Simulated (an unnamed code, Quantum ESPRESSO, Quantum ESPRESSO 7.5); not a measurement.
## Os(0001), 4 layers, one monolayer of F on fcc sites against a metal electrode

How does the Fermi level of Os(0001), 4 layers, one monolayer of F on fcc sites move as charge is added against a counter-electrode?

Calculated with Quantum ESPRESSO 7.5; plane-wave DFT, PBE, GBRV ultrasoft pseudopotentials (geometry by the unnamed code with PAW datasets; geometry under PBE).

### 1. The structure

The cell holds 5 atoms: 4 Os and 1 F. Its edges and angles: a = 2.740 Å, b = 2.740 Å, c = 24.490 Å, α = 90.0°, β = 90.0°, γ = 60.0°. It derives from Os. Vacuum lies along c.

This run has no spin polarisation, although Os can carry a moment. A spin-polarised state was not tried and may lie lower.

### 2. Relaxation with the unnamed code

The geometry comes first, from a plane-wave PAW code, so that the later runs on this slab share one structure.

Contents of input.yaml:

```yaml
crystal:
  lattice:
    - [2.74, 0.0, 0.0]
    - [1.37, 2.3729096064, 0.0]
    - [0.0, 0.0, 24.48969]
  atoms:
    - { symbol: Os, position: [0.6666666667, 0.6666666667, 0.3185013775] }
    - { symbol: Os, position: [0.0, 0.0, 0.4068336512] }
    - { symbol: Os, position: [0.6666666667, 0.6666666667, 0.4951659249] }
    - { symbol: Os, position: [0.0, 0.0, 0.5834981986] }
    - { symbol: F, position: [0.3333333333, 0.3333333333, 0.6341312021] }
kpoints:
  mp_grid: { grid: [12, 12, 1] }
hamiltonian:
  xc: pbe
scf:
  occupations: { method: fermi_dirac, width: 0.1 }
  convergence: { dr2_threshold: 1.0e-08 }
efield:
  axis: 3
  dipole_correction: true
  ramp_position: 0.97
  ramp_width: 0.04
relax:
  f_tol: 0.01
  constraints: [{ sites: [0, 1] }]
output:
  write_potential: true
  write_density: true
  volumetric_format: npy
```

The run is started by

```console
dft run input.yaml --threads 4 --pin off --max-ram 8192MiB --backend cpu --events-out ev --progress --plain --runs-dir out
```

Numbers of over 12 decimals in the logs are rounded to 6 here.

Output:

```text
Engine: dft, aarch64-unknown-linux-gnu
Pseudopotentials: kind: paw
Pseudopotential: Os, paw, valence charge 16, recommended cutoff 420 eV (normal), Os.paw
Pseudopotential: F, paw, valence charge 7, recommended cutoff 420 eV (normal), F.paw
Functional definition: PBE
  parameter kappa = 0.804
  parameter beta = 0.066725
  exchange = pbe_x(kappa = kappa, mu = beta*pi^2/3)
  correlation = pbe_c(beta = beta)
Crystal: 5 atoms, lattice volume = 159.226 Å³
Basis set: ecut = 420 eV, 3123 PW (Γ), exchange–correlation on 40×40×360 points (8 copies of the dense FFT grid, shifted against one another)
Bands: 43, of which v1, the nominal top of the filled ones, is band 36 counted from 1 (35 counted from 0)
Symmetry: 6 space group operations
Space group: P3m1 (ITA 156), of the structure as read, at distance tolerance 5.4e-5 Å
k-points: 19 of 144 (time reversal used)
Non-local potential: Os, projectors of the file, l = 0: 3, l = 1: 2, l = 2: 2, l = 3: 1
Non-local potential: F, projectors of the file, l = 0: 2, l = 1: 2, l = 2: 1
PAW form: soft (Blöchl's): semilocal exchange-correlation on the pseudo side does not see the compensation charge
PAW one-centre angular grid: Os, 590 points (default); XC on 64 Gauss nodes
PAW one-centre angular grid: F, 110 points (default); XC on 64 Gauss nodes
Initial density: superposition of atomic densities (neutral atoms: chi_scale 0, normalization atom), corrected by the library's trained network
Initial wavefunctions: pseudopotential atomic-orbital guess
Functional: x = pbe(κ = 0.804, μ = 0.219515), c = pbe(β = 0.066725)
SCF iter   1: F=—  HF=-46342.399270 eV  |F-HF|=—  |Δ(HF+E_count)|=         —  Δρ=2.57e-2  dr2=2.17e1  ethr=1.77e-3  p=0.148 e·Å  D=1.69e-1 V/Å  ΔV_dip=-4.13 eV  dr2_dipole=1.00e1  V_vac-E_F(+/−)=1.55/5.68 eV  ⟨swp⟩=8.4  Hψ=3997  notcnv=0
efield: sawtooth ramp at fractional position 0.9700 (set: `efield.ramp_position`, or a place that a band, a saddle search or an elastic batch's reference lends), width 0.0400; the density the first Hamiltonian is built on has a dipole p = 0.148 e·Å; the dipole correction subtracts the counter field D = 1.69e-1 V/Å, which shifts the + side's vacuum level by -4.13 eV against the − side's; the planar-averaged density in the ramp window peaks in size at 9.5e-5 e/Å³
preconditioner: auto → LDOS  [metal: Δε(μ)=0.021 eV  Ē_g=6.815 eV  σ=0.100 eV  W_gap=0.05  n_scr=18 (ndim 8)  ℏωp=17.9 eV  f_vac=0.563  D(μ)=5.07/eV (n_scr^D=18)  β→1.0]
SCF iter   2: F=—  HF=-46342.136659 eV  |F-HF|=—  |Δ(HF+E_count)|=   2.63e-1  Δρ=6.55e-3  dr2=8.47e-1  ethr=1.77e-3  p=0.088 e·Å  D=9.97e-2 V/Å  ΔV_dip=-2.44 eV  dr2_dipole=3.39e-1  V_vac-E_F(+/−)=2.92/5.36 eV  ⟨swp⟩=2.0  Hψ=1069  notcnv=0
SCF iter   3: F=—  HF=-46342.138072 eV  |F-HF|=—  |Δ(HF+E_count)|=   1.41e-3  Δρ=4.01e-3  dr2=9.83e-2  ethr=1.19e-3  p=0.079 e·Å  D=9.01e-2 V/Å  ΔV_dip=-2.21 eV  dr2_dipole=2.29e-2  V_vac-E_F(+/−)=3.25/5.45 eV  ⟨swp⟩=2.1  Hψ=1172  notcnv=0
SCF iter   4: F=—  HF=-46342.121125 eV  |F-HF|=—  |Δ(HF+E_count)|=   1.69e-2  Δρ=9.40e-4  dr2=5.90e-3  ethr=1.38e-4  p=0.073 e·Å  D=8.34e-2 V/Å  ΔV_dip=-2.04 eV  dr2_dipole=9.15e-4  V_vac-E_F(+/−)=3.31/5.36 eV  ⟨swp⟩=2.5  Hψ=1398  notcnv=0
SCF iter   5: F=—  HF=-46342.120520 eV  |F-HF|=—  |Δ(HF+E_count)|=   6.04e-4  Δρ=4.41e-4  dr2=5.34e-4  ethr=8.31e-6  p=0.072 e·Å  D=8.16e-2 V/Å  ΔV_dip=-2.00 eV  dr2_dipole=7.83e-7  V_vac-E_F(+/−)=3.36/5.36 eV  ⟨swp⟩=2.7  Hψ=1341  notcnv=0
SCF iter   6: F=—  HF=-46342.120503 eV  |F-HF|=—  |Δ(HF+E_count)|=   1.75e-5  Δρ=1.93e-4  dr2=2.64e-4  ethr=7.53e-7  p=0.071 e·Å  D=8.08e-2 V/Å  ΔV_dip=-1.98 eV  dr2_dipole=1.31e-5  V_vac-E_F(+/−)=3.38/5.36 eV  ⟨swp⟩=2.4  Hψ=1304  notcnv=0
SCF iter   7: F=—  HF=-46342.120484 eV  |F-HF|=—  |Δ(HF+E_count)|=   1.86e-5  Δρ=1.08e-4  dr2=2.39e-5  ethr=3.72e-7  p=0.071 e·Å  D=8.01e-2 V/Å  ΔV_dip=-1.96 eV  dr2_dipole=1.12e-7  V_vac-E_F(+/−)=3.40/5.36 eV  ⟨swp⟩=2.0  Hψ=1065  notcnv=0
SCF iter   8: F=—  HF=-46342.120454 eV  |F-HF|=—  |Δ(HF+E_count)|=   3.00e-5  Δρ=2.08e-5  dr2=1.19e-6  ethr=3.37e-8  p=0.070 e·Å  D=7.99e-2 V/Å  ΔV_dip=-1.96 eV  dr2_dipole=1.08e-7  V_vac-E_F(+/−)=3.40/5.36 eV  ⟨swp⟩=2.8  Hψ=1556  notcnv=0
SCF iter   9: F=—  HF=-46342.120451 eV  |F-HF|=—  |Δ(HF+E_count)|=   2.89e-6  Δρ=5.29e-6  dr2=4.81e-8  ethr=1.68e-9  p=0.070 e·Å  D=7.98e-2 V/Å  ΔV_dip=-1.95 eV  dr2_dipole=3.18e-9  V_vac-E_F(+/−)=3.40/5.36 eV  ⟨swp⟩=2.7  Hψ=1406  notcnv=0
SCF iter  10: F=-46342.120451 eV  HF=-46342.120451 eV  |F-HF|=1.01e-8  |Δ(HF+E_count)|=   1.49e-7  Δρ=1.03e-6  dr2=1.83e-9  ethr=1.41e-11  p=0.070 e·Å  D=7.98e-2 V/Å  ΔV_dip=-1.95 eV  dr2_dipole=2.72e-10  V_vac-E_F(+/−)=3.40/5.36 eV  ⟨swp⟩=11.6  Hψ=6583  notcnv=0
SCF 1 converged in 10 iterations: F = -46342.120451 eV  dr2 = 1.83e-9
  greatest PAW one-centre occupation: 1.000 electrons in one spin orbital (limit 2), on the Os atom at site 1 (counted from 0), in its partial waves of l = 0
relax step   1: F+E_penalty+E_count = -46342.12045149 eV  Δ(F+E_penalty+E_count) = +0.000e0 eV  max|allowed force component| = 7.551e0 eV/Å  Δτ_max = 0.0000 Å  (10 SCF iters, accepted)
Initial density: handed on by an earlier stage of this run
Initial wavefunctions: those handed on with the density
SCF iter   1: F=—  HF=-46343.735029 eV  |F-HF|=—  |Δ(HF+E_count)|=         —  Δρ=1.84e-2  dr2=8.53e0  ethr=3.10e-3  p=0.070 e·Å  D=7.98e-2 V/Å  ΔV_dip=-1.96 eV  dr2_dipole=4.02e0  V_vac-E_F(+/−)=3.59/5.54 eV  ⟨swp⟩=5.4  Hψ=2496  notcnv=0
efield: sawtooth ramp at fractional position 0.9700 (set: `efield.ramp_position`, or a place that a band, a saddle search or an elastic batch's reference lends), width 0.0400; the density the first Hamiltonian is built on has a dipole p = 0.070 e·Å; the dipole correction subtracts the counter field D = 7.98e-2 V/Å, which shifts the + side's vacuum level by -1.96 eV against the − side's; the planar-averaged density in the ramp window peaks in size at 7.9e-6 e/Å³
preconditioner: auto → LDOS  [metal: Δε(μ)=0.020 eV  Ē_g=7.615 eV  σ=0.100 eV  W_gap=0.05  n_scr=18 (ndim 8)  ℏωp=18.4 eV  f_vac=0.559  D(μ)=4.35/eV (n_scr^D=16)  β→1.0]
SCF iter   2: F=—  HF=-46343.415013 eV  |F-HF|=—  |Δ(HF+E_count)|=   3.20e-1  Δρ=9.42e-3  dr2=2.29e-1  ethr=3.10e-3  p=-0.035 e·Å  D=-4.02e-2 V/Å  ΔV_dip=0.98 eV  dr2_dipole=4.22e-3  V_vac-E_F(+/−)=6.29/5.31 eV  ⟨swp⟩=2.0  Hψ=1441  notcnv=0
SCF iter   3: F=—  HF=-46343.404716 eV  |F-HF|=—  |Δ(HF+E_count)|=   1.03e-2  Δρ=3.13e-3  dr2=5.98e-2  ethr=3.22e-4  p=-0.018 e·Å  D=-2.08e-2 V/Å  ΔV_dip=0.51 eV  dr2_dipole=1.46e-2  V_vac-E_F(+/−)=5.86/5.35 eV  ⟨swp⟩=2.1  Hψ=1415  notcnv=0
[...]
SCF iter   6: F=—  HF=-46343.579454 eV  |F-HF|=—  |Δ(HF+E_count)|=   4.99e-5  Δρ=1.13e-4  dr2=5.16e-5  ethr=2.85e-7  p=-0.079 e·Å  D=-8.93e-2 V/Å  ΔV_dip=2.19 eV  dr2_dipole=5.76e-7  V_vac-E_F(+/−)=7.53/5.35 eV  ⟨swp⟩=2.1  Hψ=1156  notcnv=0
SCF iter   7: F=—  HF=-46343.579458 eV  |F-HF|=—  |Δ(HF+E_count)|=   4.38e-6  Δρ=3.19e-5  dr2=4.38e-6  ethr=7.27e-8  p=-0.079 e·Å  D=-8.94e-2 V/Å  ΔV_dip=2.19 eV  dr2_dipole=2.91e-7  V_vac-E_F(+/−)=7.54/5.35 eV  ⟨swp⟩=2.4  Hψ=1156  notcnv=0
SCF iter   8: F=—  HF=-46343.579465 eV  |F-HF|=—  |Δ(HF+E_count)|=   6.59e-6  Δρ=8.61e-6  dr2=2.39e-7  ethr=6.17e-9  p=-0.079 e·Å  D=-8.94e-2 V/Å  ΔV_dip=2.19 eV  dr2_dipole=6.54e-10  V_vac-E_F(+/−)=7.54/5.35 eV  ⟨swp⟩=2.2  Hψ=1241  notcnv=0
SCF iter   9: F=—  HF=-46343.579465 eV  |F-HF|=—  |Δ(HF+E_count)|=   3.29e-7  Δρ=2.24e-6  dr2=4.30e-8  ethr=3.37e-10  p=-0.079 e·Å  D=-8.95e-2 V/Å  ΔV_dip=2.19 eV  dr2_dipole=1.78e-8  V_vac-E_F(+/−)=7.54/5.35 eV  ⟨swp⟩=2.9  Hψ=1638  notcnv=0
SCF iter  10: F=-46343.579465 eV  HF=-46343.579465 eV  |F-HF|=4.50e-9  |Δ(HF+E_count)|=   5.99e-8  Δρ=5.86e-7  dr2=8.84e-10  ethr=1.41e-11  p=-0.079 e·Å  D=-8.95e-2 V/Å  ΔV_dip=2.19 eV  dr2_dipole=4.36e-12  V_vac-E_F(+/−)=7.54/5.35 eV  ⟨swp⟩=10.8  Hψ=6113  notcnv=0
SCF 3 converged in 10 iterations: F = -46343.579465 eV  dr2 = 8.84e-10
relax step   3: F+E_penalty+E_count = -46343.57946523 eV  Δ(F+E_penalty+E_count) = -1.798e-1 eV  max|allowed force component| = 2.039e-1 eV/Å  Δτ_max = 0.1953 Å  (10 SCF iters, accepted)
[...]
relax step   4: F+E_penalty+E_count = -46343.58027851 eV  Δ(F+E_penalty+E_count) = -8.133e-4 eV  max|allowed force component| = 1.441e-1 eV/Å  Δτ_max = 0.0161 Å  (8 SCF iters, accepted)
SCF iter   1: F=—  HF=-46343.580939 eV  |F-HF|=—  |Δ(HF+E_count)|=         —  Δρ=6.02e-4  dr2=2.44e-3  ethr=9.62e-6  p=-0.079 e·Å  D=-8.93e-2 V/Å  ΔV_dip=2.19 eV  dr2_dipole=1.13e-3  V_vac-E_F(+/−)=7.53/5.34 eV  ⟨swp⟩=2.3  Hψ=1548  notcnv=0
efield: sawtooth ramp at fractional position 0.9700 (set: `efield.ramp_position`, or a place that a band, a saddle search or an elastic batch's reference lends), width 0.0400; the density the first Hamiltonian is built on has a dipole p = -0.079 e·Å; the dipole correction subtracts the counter field D = -8.93e-2 V/Å, which shifts the + side's vacuum level by +2.19 eV against the − side's; the planar-averaged density in the ramp window peaks in size at 3.2e-6 e/Å³
preconditioner: auto → LDOS  [metal: Δε(μ)=0.102 eV  Ē_g=6.974 eV  σ=0.100 eV  W_gap=0.25  n_scr=18 (ndim 8)  ℏωp=18.4 eV  f_vac=0.551  D(μ)=4.03/eV (n_scr^D=16)  β→1.0]
SCF iter   2: F=—  HF=-46343.580858 eV  |F-HF|=—  |Δ(HF+E_count)|=   8.09e-5  Δρ=2.57e-4  dr2=4.24e-4  ethr=3.44e-6  p=-0.078 e·Å  D=-8.85e-2 V/Å  ΔV_dip=2.17 eV  dr2_dipole=2.55e-6  V_vac-E_F(+/−)=7.51/5.35 eV  ⟨swp⟩=2.0  Hψ=1302  notcnv=0
SCF iter   3: F=—  HF=-46343.580809 eV  |F-HF|=—  |Δ(HF+E_count)|=   4.92e-5  Δρ=1.80e-4  dr2=9.66e-5  ethr=5.97e-7  p=-0.078 e·Å  D=-8.83e-2 V/Å  ΔV_dip=2.16 eV  dr2_dipole=5.93e-6  V_vac-E_F(+/−)=7.51/5.34 eV  ⟨swp⟩=3.0  Hψ=1571  notcnv=0
SCF iter   4: F=—  HF=-46343.580779 eV  |F-HF|=—  |Δ(HF+E_count)|=   3.03e-5  Δρ=6.23e-5  dr2=8.52e-6  ethr=1.36e-7  p=-0.078 e·Å  D=-8.82e-2 V/Å  ΔV_dip=2.16 eV  dr2_dipole=4.26e-7  V_vac-E_F(+/−)=7.51/5.35 eV  ⟨swp⟩=2.2  Hψ=1199  notcnv=0
SCF iter   5: F=—  HF=-46343.580784 eV  |F-HF|=—  |Δ(HF+E_count)|=   5.55e-6  Δρ=2.26e-5  dr2=2.34e-6  ethr=1.20e-8  p=-0.078 e·Å  D=-8.81e-2 V/Å  ΔV_dip=2.16 eV  dr2_dipole=1.44e-8  V_vac-E_F(+/−)=7.50/5.34 eV  ⟨swp⟩=2.8  Hψ=1697  notcnv=0
SCF iter   6: F=—  HF=-46343.580785 eV  |F-HF|=—  |Δ(HF+E_count)|=   3.71e-7  Δρ=5.52e-6  dr2=1.42e-7  ethr=3.30e-9  p=-0.078 e·Å  D=-8.81e-2 V/Å  ΔV_dip=2.16 eV  dr2_dipole=1.41e-8  V_vac-E_F(+/−)=7.50/5.34 eV  ⟨swp⟩=2.4  Hψ=1287  notcnv=0
SCF iter   7: F=-46343.580785 eV  HF=-46343.580785 eV  |F-HF|=1.51e-8  |Δ(HF+E_count)|=   1.03e-7  Δρ=1.19e-6  dr2=7.97e-9  ethr=1.41e-11  p=-0.078 e·Å  D=-8.81e-2 V/Å  ΔV_dip=2.16 eV  dr2_dipole=1.22e-9  V_vac-E_F(+/−)=7.50/5.34 eV  ⟨swp⟩=9.9  Hψ=6922  notcnv=0
SCF 5 converged in 7 iterations: F = -46343.580785 eV  dr2 = 7.97e-9
relax step   5: F+E_penalty+E_count = -46343.58078490 eV  Δ(F+E_penalty+E_count) = -5.064e-4 eV  max|allowed force component| = 6.670e-3 eV/Å  Δτ_max = 0.0065 Å  (7 SCF iters, accepted)
NSCF: frozen V_eff on 19 k-points
the band table was solved once a step of the walk had ended and its energy, with any forces and stress, was formed, with the checks that follow a solve (3920 applications of the Hamiltonian). They found nothing against the state; the energy, forces and stress were not computed again (output.eigenvalues in the input reference)
WARN: The input density's exchange-correlation potential varies sharply where the density is thin. Do not read a vacuum level from v_tot or v_xc, or from such a field of the output density. On a cell that repeats whose density bears no net charge and no dipole along the vacuum's axis use v_es (v_loc + v_h of the components); under efield.dipole_correction with no amplitude use v_es + v_field, which holds any external [...]
SCF converged after 7 iterations
Free energy (F): -46343.580785 eV
Harris-Foulkes:  -46343.580785 eV  (|F-HF|=1.51e-8)
Internal energy: -46343.445988 eV  (E = F + TS)
E sigma→0 (E₀):  -46343.513387 eV
Entropy (-TS):   -0.134797 eV (-26.959 meV/atom)
Fermi energy:    5.568231 eV
Dipole field:    D = -0.088137 V/Å  (p = -0.077555 e·Å, saw-weighted, corrected)
Work function:   Φ+ = 7.5026 eV   Φ− = 5.3441 eV
Levels:          The Fermi level and band energies are counted from a zero that moves with the ramp; work functions are not
--- Per-component energies (eV) ---
  E_band       = -1594.629946
  E_kinetic    = 2449.855224
  E_local      = -111348.181797  (includes V_loc(G=0)·N_el)
  E_nonlocal   = 65.301230
  E_hartree    = 54689.072460
  E_xc         = -1143.488087
  E_vxc        = -1234.242933  (∫ρ·V_xc dr)
  E_paw        = -36246.540523  (= ΣΔE_a)
  E_vpaw       = -902.512105  (= ΣTr[D̂ρ^β])
  E_aug_tail   = 0.001723  (compensation charges beyond the density's cutoff)
  E_efield     = 0.003418  (sawtooth field / dipole correction)
  E_vefield    = -2.985309  (∫n·V_field dr)
  E_ewald      = 45190.530363
  E_smearing   = -0.134797  (= −TS)
  E_closure    = -0.000000  (closes the sum)
  Σ components = -46343.580785   (vs F -46343.580785, Δ=0.00e0)
--- Forces (eV/Å), atoms counted from 1 ---
  atom   1  Os     0.00000000    -0.00000000     0.50467781
  atom   2  Os    -0.00000000     0.00000000    -0.49974312
  atom   3  Os    -0.00000000    -0.00000000    -0.00296069
  atom   4  Os     0.00000000     0.00000000    -0.00666953
  atom   5  F      0.00000000     0.00000000     0.00474607
  max |Σ_I F_I| component: 5.05e-5 eV/Å
--- Band table (eV; the first three rows and the last of 19) ---
  k-point 0: bands = [... 32 lower, 3.2649, 3.4126, 3.4126, 4.5960, 4.5960, 5.4425, 5.8051, 5.8051, ... 3 higher]
  k-point 1: bands = [... 32 lower, 3.3669, 3.5027, 3.5701, 4.4132, 4.5620, 4.9578, 5.7516, 5.8371, ... 3 higher]
  k-point 2: bands = [... 32 lower, 3.4933, 3.6245, 3.9548, 4.0882, 4.7119, 4.7402, 5.6905, 5.9740, ... 3 higher]
  k-point 18: bands = [... 32 lower, 4.0661, 4.5882, 5.3993, 6.4627, 6.7130, 6.9874, 7.0914, 7.1346, ... 3 higher]
--- Relaxed structure (5 steps of the walk, 5 accepted, 0 SCFs on fresh bases) ---
  F+E_penalty+E_count = -46343.58078490 eV   max|allowed force component| = 6.670e-3 eV/Å
  atoms:
    - { symbol: Os, position: [0.666667, 0.666667, 0.3185013775] }
    - { symbol: Os, position: [-1.850371707762447e-17, -1.850371707762447e-17, 0.4068336512] }
    - { symbol: Os, position: [0.666667, 0.666667, 0.496713] }
    - { symbol: Os, position: [-1.9825965914663474e-17, -1.850371707762447e-17, 0.581499] }
    - { symbol: F, position: [0.333333, 0.333333, 0.649570] }
```

It took 18 s on 4 threads of Arm Neoverse V2, shared host; peak memory 0.47 GiB.

The steps of the relaxation:

| step | energy less that of the first step (eV) | largest force component (eV/Å) |
| --- | --- | --- |
| 1 | 0.0000 | 7.5512 |
| 2 | -1.2793 | 2.3474 |
| 3 | -1.4590 | 0.2039 |
| 4 | -1.4598 | 0.1441 |
| 5 | -1.4603 | 0.0067 |

Forces are held to the 6 operations that the run works with; a distortion that breaks them can't arise in this run.

The atoms that moved most (Å):

| atom | dx | dy | dz | length |
| --- | --- | --- | --- | --- |
| F5 | 0.000 | 0.000 | 0.378 | 0.378 |
| Os4 | 0.000 | 0.000 | -0.049 | 0.049 |
| Os3 | 0.000 | 0.000 | 0.038 | 0.038 |

The relaxed structure:

```xyz
5
Lattice="2.7400 0.0000 0.0000 1.3700 2.3729 0.0000 0.0000 0.0000 24.4897" Properties=species:S:1:pos:R:3
Os    2.7400    1.5819    7.8000
Os    0.0000    0.0000    9.9632
Os    2.7400    1.5819   12.1644
Os    0.0000    0.0000   14.2407
F     1.3700    0.7910   15.9078
```

The relaxation lowers the energy by 292 meV an atom. Held were the atoms numbered 1 and 2; the forces quoted are those on the free ones.

Numbers from this step:

| Item | Value |
| --- | --- |
| free energy | -46343.5808 eV |
| energy at zero smearing | -46343.5134 eV |
| smearing term TS | 0.1348 eV |
| Fermi energy | 5.568 eV |
| symmetry operations | 6 |
| work function of the upper face | 7.503 eV |
| work function of the lower face | 5.344 eV |
| dipole along the normal | -0.07756 e·Å |

(Part 1 of 6 ends here.)

[Logs are printed without paths, hosts, clocks, repeated set-up lines and the standing remarks that a program may print on its own settings, such as how far it seeks lower states.]

[Hosts, paths, dates, database ids (printed as entryN), source tags and the programs' standing remarks are cut or masked in the printed files.]

[Maps of the electrostatic potential energy from the unnamed code leave out the sawtooth potential of an applied field or a dipole correction, so their vacuum need not be flat; planar profiles and work functions include it.]
